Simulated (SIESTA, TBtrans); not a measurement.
# Green-function transport: 5 atomic layers of InAs(001), As-terminated, between W(100) leads (relaxed at zero bias, lead layers held), part 2 of 2

Which level of theory is enough for the transmission of 5 atomic layers of InAs(001), As-terminated, between W(100) leads (relaxed at zero bias, lead layers held)? The current runs along the third cell vector; the first and last atoms are layers of the leads.

SIESTA 5.4.2 and TBtrans 5.4.2; PBE, numerical atomic orbitals (DZP), PseudoDojo norm-conserving files converted to PSML; other levels are named step by step (the session's first sound run).

So far, conductance (G₀): step 5 (T(E) at 0 V, case PBE, DZP, periodic) 0.154. Also open channels of the lead: step 5 2.57.

**6. Self-consistent junction, 0 V, case basis SZP**

This step: PBE, numerical atomic orbitals (SZP), PseudoDojo norm-conserving files converted to PSML; periodic run of the junction (SIESTA 5.4.2).

Changed here: basis SZP. A smaller basis is cheaper as a rule and a larger one more complete; the conductance shows what that is worth. The electrode was run again at this level first.

The input, DEV.fdf:

```
SystemLabel DEV
NumberOfAtoms 31
NumberOfSpecies 3
%block ChemicalSpeciesLabel
  1 74 W
  2 33 As
  3 49 In
%endblock ChemicalSpeciesLabel
LatticeConstant 1.0 Ang
%block LatticeVectors
  4.497199 0.000000 0.000000
  0.000000 4.497199 0.000000
  0.000000 0.000000 28.747923
%endblock LatticeVectors
AtomicCoordinatesFormat Ang
%block AtomicCoordinatesAndAtomicSpecies
  0.000000 0.000000 0.795000 1
  2.248600 2.248600 0.795000 1
  2.248600 0.000000 2.385000 1
  0.000000 2.248600 2.385000 1
  0.000000 0.000000 3.975000 1
  2.248600 2.248600 3.975000 1
  2.248600 0.000000 5.565000 1
  0.000000 2.248600 5.565000 1
  0.000001 0.000000 7.132909 1
  2.248600 2.248600 7.208342 1
  2.248600 0.000000 8.710192 1
  0.000000 2.248600 8.668514 1
  0.000000 0.000000 10.081026 2
  2.248600 0.000000 11.999463 3
  2.248600 2.248600 13.581428 2
  0.000000 2.248600 15.159373 3
  -0.000000 0.000000 17.072095 2
  2.248600 0.000000 18.490265 1
  0.000000 2.248600 18.448247 1
  0.000000 0.000000 20.028039 1
  2.248600 2.248600 19.949919 1
  2.248600 0.000000 21.604835 1
  0.000000 2.248600 21.610776 1
  0.000000 0.000000 23.182923 1
  2.248600 2.248600 23.182923 1
  2.248600 0.000000 24.772923 1
  0.000000 2.248600 24.772923 1
  0.000000 0.000000 26.362923 1
  2.248600 2.248600 26.362923 1
  2.248600 0.000000 27.952923 1
  0.000000 2.248600 27.952923 1
%endblock AtomicCoordinatesAndAtomicSpecies
XC.Functional GGA
XC.Authors PBE
PAO.BasisSize SZP
PAO.EnergyShift 0.01 Ry
PAO.SplitNorm 0.15
Mesh.Cutoff 300 Ry
ElectronicTemperature 300 K
Spin non-polarized
MaxSCFIterations 200
SCF.MustConverge true
SCF.DM.Tolerance 0.0001
SCF.H.Tolerance 0.001 eV
SCF.Mixer.Method Pulay
SCF.Mixer.Weight 0.05
SCF.Mixer.History 10
WriteMullikenPop 1
%block kgrid.MonkhorstPack
  6 0 0 0.0
  0 6 0 0.0
  0 0 2 0.0
%endblock kgrid.MonkhorstPack
%block TS.Elecs
  Left
  Right
%endblock TS.Elecs
%block TS.Elec.Left
  HS ELEC.TSHS
  DM-init bulk
  chemical-potential Left
  semi-inf-direction -A3
  electrode-position 1
  bulk true
  Eta 0.0001 eV
  Out-of-core true
  tbt.Out-of-core false
%endblock TS.Elec.Left
%block TS.Elec.Right
  HS ELEC.TSHS
  DM-init bulk
  chemical-potential Right
  semi-inf-direction +A3
  electrode-position end -1
  bulk true
  Eta 0.0001 eV
  Out-of-core true
  tbt.Out-of-core false
%endblock TS.Elec.Right
%block TS.ChemPots
  Left
  Right
%endblock TS.ChemPots
%block TS.ChemPot.Left
  mu V/2
  contour.eq
    begin
      C-Left
      T-Left
    end
%endblock TS.ChemPot.Left
%block TS.Contour.C-Left
  part circle
  from -100.0 eV + V/2 to -10 kT + V/2
  points 40
  method g-legendre
%endblock TS.Contour.C-Left
%block TS.Contour.T-Left
  part tail
  from prev to inf
  points 10
  method g-fermi
%endblock TS.Contour.T-Left
%block TS.ChemPot.Right
  mu -V/2
  contour.eq
    begin
      C-Right
      T-Right
    end
%endblock TS.ChemPot.Right
%block TS.Contour.C-Right
  part circle
  from -100.0 eV - V/2 to -10 kT - V/2
  points 40
  method g-legendre
%endblock TS.Contour.C-Right
%block TS.Contour.T-Right
  part tail
  from prev to inf
  points 10
  method g-fermi
%endblock TS.Contour.T-Right
TS.Elecs.Neglect.Principal true
TS.Contours.Eq.Pole 2.5 eV
%block TS.Contours.nEq
  neq
%endblock TS.Contours.nEq
%block TS.Contour.nEq.neq
  part line
  from -|V|/2 - 5 kT to |V|/2 + 5 kT
  delta 0.02 eV
  method mid-rule
%endblock TS.Contour.nEq.neq
Diag.ParallelOverK true
SaveElectrostaticPotential true
DM.UseSaveDM true
SolutionMethod diagon
TS.HS.Save true
```

On the command line:

```bash
> OMP_NUM_THREADS=1 mpirun -n 4 siesta DEV.fdf > szp.scf0.out
```

Elapsed: 99 s, on 4 MPI ranks of Arm Neoverse V2, shared host; peak memory 1.2 GiB.

Numbers from this step:

- free energy: -65904.5188 eV
- Fermi energy: -3.142 eV
- orbitals: 408
- lead step: 0.05452 eV

Counted from each run's Fermi level, the end layer's on-site energies lie 0.055 eV from those of the bulk electrode, a step that scatters a little. The largest force on an atom between the electrode layers is 0.44 eV/Å.

**7. T(E) at 0 V, case basis SZP**

This step: PBE, numerical atomic orbitals (SZP), PseudoDojo norm-conserving files converted to PSML; Hamiltonian of the periodic cell between leads' self-energies (TBtrans 5.4.2).

The input, TBT.fdf:

```
TS.Voltage 0 eV
TBT.HS DEV.TSHS
%block TBT.k
  12 0 0 0.0
  0 12 0 0.0
  0 0 1 0.0
%endblock TBT.k
%block TBT.Contour.line
  from -1.02 eV to 1.02 eV
  delta 0.04 eV
  method mid-rule
%endblock TBT.Contour.line
TBT.T.Bulk true
TBT.DOS.Gf true
TBT.T.Eig 0
TBT.Elecs.Eta 0.0001 eV
%include DEV.fdf
```

On the command line:

```bash
> OMP_NUM_THREADS=1 mpirun -n 4 tbtrans TBT.fdf > szp.tbt0.out
```

Run time: 1.8 min. Hardware: 4 MPI ranks; peak memory 0.22 GiB.

This step gave:

```yaml
transmission_at_the_fermi_level: 0.1320
open_channels_of_the_lead: 2.595
conductance: 0.1502 G₀
conductance_per_area: 5.76e13 S/m²
```

One spin. The transmission by energy, zero at the Fermi level:

```
energy (eV)  transmission
     -1.000         0.129
     -0.920         0.123
     -0.880         0.161
     -0.800         0.147
     -0.720         0.219
     -0.640         0.128
     -0.600        0.0930
     -0.520         0.125
     -0.480         0.181
     -0.440        0.0995
     -0.360        0.0502
     -0.320        0.0890
     -0.240         0.117
     -0.160         0.172
     -0.120         0.129
     -0.040         0.123
      0.000         0.132
      0.040         0.197
      0.120         0.181
      0.160         0.180
      0.240         0.134
      0.320         0.178
      0.360         0.208
      0.440         0.155
      0.520         0.110
      0.600         0.181
      0.640         0.226
      0.720         0.350
      0.800         0.375
      0.880         0.494
      0.920         0.530
      1.000         0.564
```

The conductance is 0.150 G0, 2.7 % under that of the case PBE, DZP, periodic. That is a thermal mean; T at the Fermi level itself gives 0.132 G0, and T(E) is not smooth near it. Per area that is a resistance of 0.0174 Ω µm², or 16.3 fΩ m² once the contact resistance of the lead's 2.459 channels (thermal mean) is taken off.

**8. The ladder of levels**

This step: transmission of one junction over levels of basis, functional and code, with cost (SIESTA post-processed).

The levels are set side by side. They share one geometry, unless a row names other leads, so they differ by the settings that each row names.

Times from shared hosts. Ladder, by row:

```
             level  program  T at E_F, sum over listed spins  conductance (G0)  r.m.s. of T(E) from the first row  core-minutes, all zero-bias steps
PBE, DZP, periodic  TBtrans                           0.1492            0.1544                                  0                               38.3
         basis SZP  TBtrans                            0.132            0.1502                            0.03157                              14.41
```

1e-10 stands for smaller values and for energies where a level's lead has no channel. Table of transmission by energy, zero at the Fermi level:

```
energy (eV)  PBE, DZP, periodic  basis SZP
     -1.000               0.124      0.129
     -0.920               0.124      0.123
     -0.880               0.139      0.161
     -0.800               0.164      0.147
     -0.720               0.233      0.219
     -0.640               0.125      0.128
     -0.600               0.104     0.0930
     -0.520              0.0917      0.125
     -0.480               0.231      0.181
     -0.440               0.104     0.0995
     -0.360              0.0563     0.0502
     -0.320              0.0916     0.0890
     -0.240               0.117      0.117
     -0.200               0.189      0.145
     -0.160               0.174      0.172
     -0.120               0.152      0.129
     -0.040               0.127      0.123
      0.000               0.149      0.132
      0.040               0.179      0.197
      0.120               0.191      0.181
      0.160               0.212      0.180
      0.240               0.184      0.134
      0.320               0.229      0.178
      0.360               0.232      0.208
      0.440               0.196      0.155
      0.520               0.156      0.110
      0.600               0.213      0.181
      0.640               0.278      0.226
      0.720               0.336      0.350
      0.800               0.430      0.375
      0.880               0.568      0.494
      0.920               0.563      0.530
      1.000               0.603      0.564
```

**9. What came out**

| Quantity | Value |
| --- | --- |
| conductance, PBE, DZP, periodic | 0.154 G₀ |
| conductance, basis SZP | 0.150 G₀ |
| largest force component left on a free atom in the relaxation shown, at its settings | 0.0587 eV/Å |

**Reading.** The conductance is 0.154 G0 by PBE, DZP, periodic and spans 0.150 (basis SZP) to 0.154 G0 (PBE, DZP, periodic) over the 2 levels of the ladder counted here; side tests aren't counted. So the choice hardly matters here. In the case PBE, DZP, periodic the junction passes 6.2 % of what the lead's channels allow. Among rungs that give a conductance the cost spans 14 to 38 core-minutes on shared hosts, where costs within about 30 % count as alike and the number of cycles enters too; among the ladder's rungs the cheapest within 10 % of the conductance by PBE, DZP, periodic is basis SZP, a match at the Fermi level that need not hold over the whole curve. In the case basis SZP T(E) doesn't run one way near the Fermi level; it lies from 0.12 to 0.20 within 0.08 eV. The transverse mesh and the energy step were not refined, so the conductance is not shown to be converged. The join to the bulk electrodes is poor in 1 of the transmission runs shown, as the density of states beside them shows, so differences of a few per cent between cases aren't significant. The barrier is strained to the lead's lattice, with one termination and registry; semilocal functionals give it too small a gap. Spin-orbit coupling is left out. Of the session's 8 records, 1 is not shown: repeated electrode runs and relaxations, cycles of the same form as earlier ones, some side tests of settings, or summaries that rest on unsound runs.

[Logs are printed without paths, hosts, clocks, repeated set-up lines and the standing remarks that a program may print on its own settings, such as how far it seeks lower states.]

[Hosts, paths, dates, database ids (printed as entryN), source tags and the programs' standing remarks are cut or masked in the printed files.]
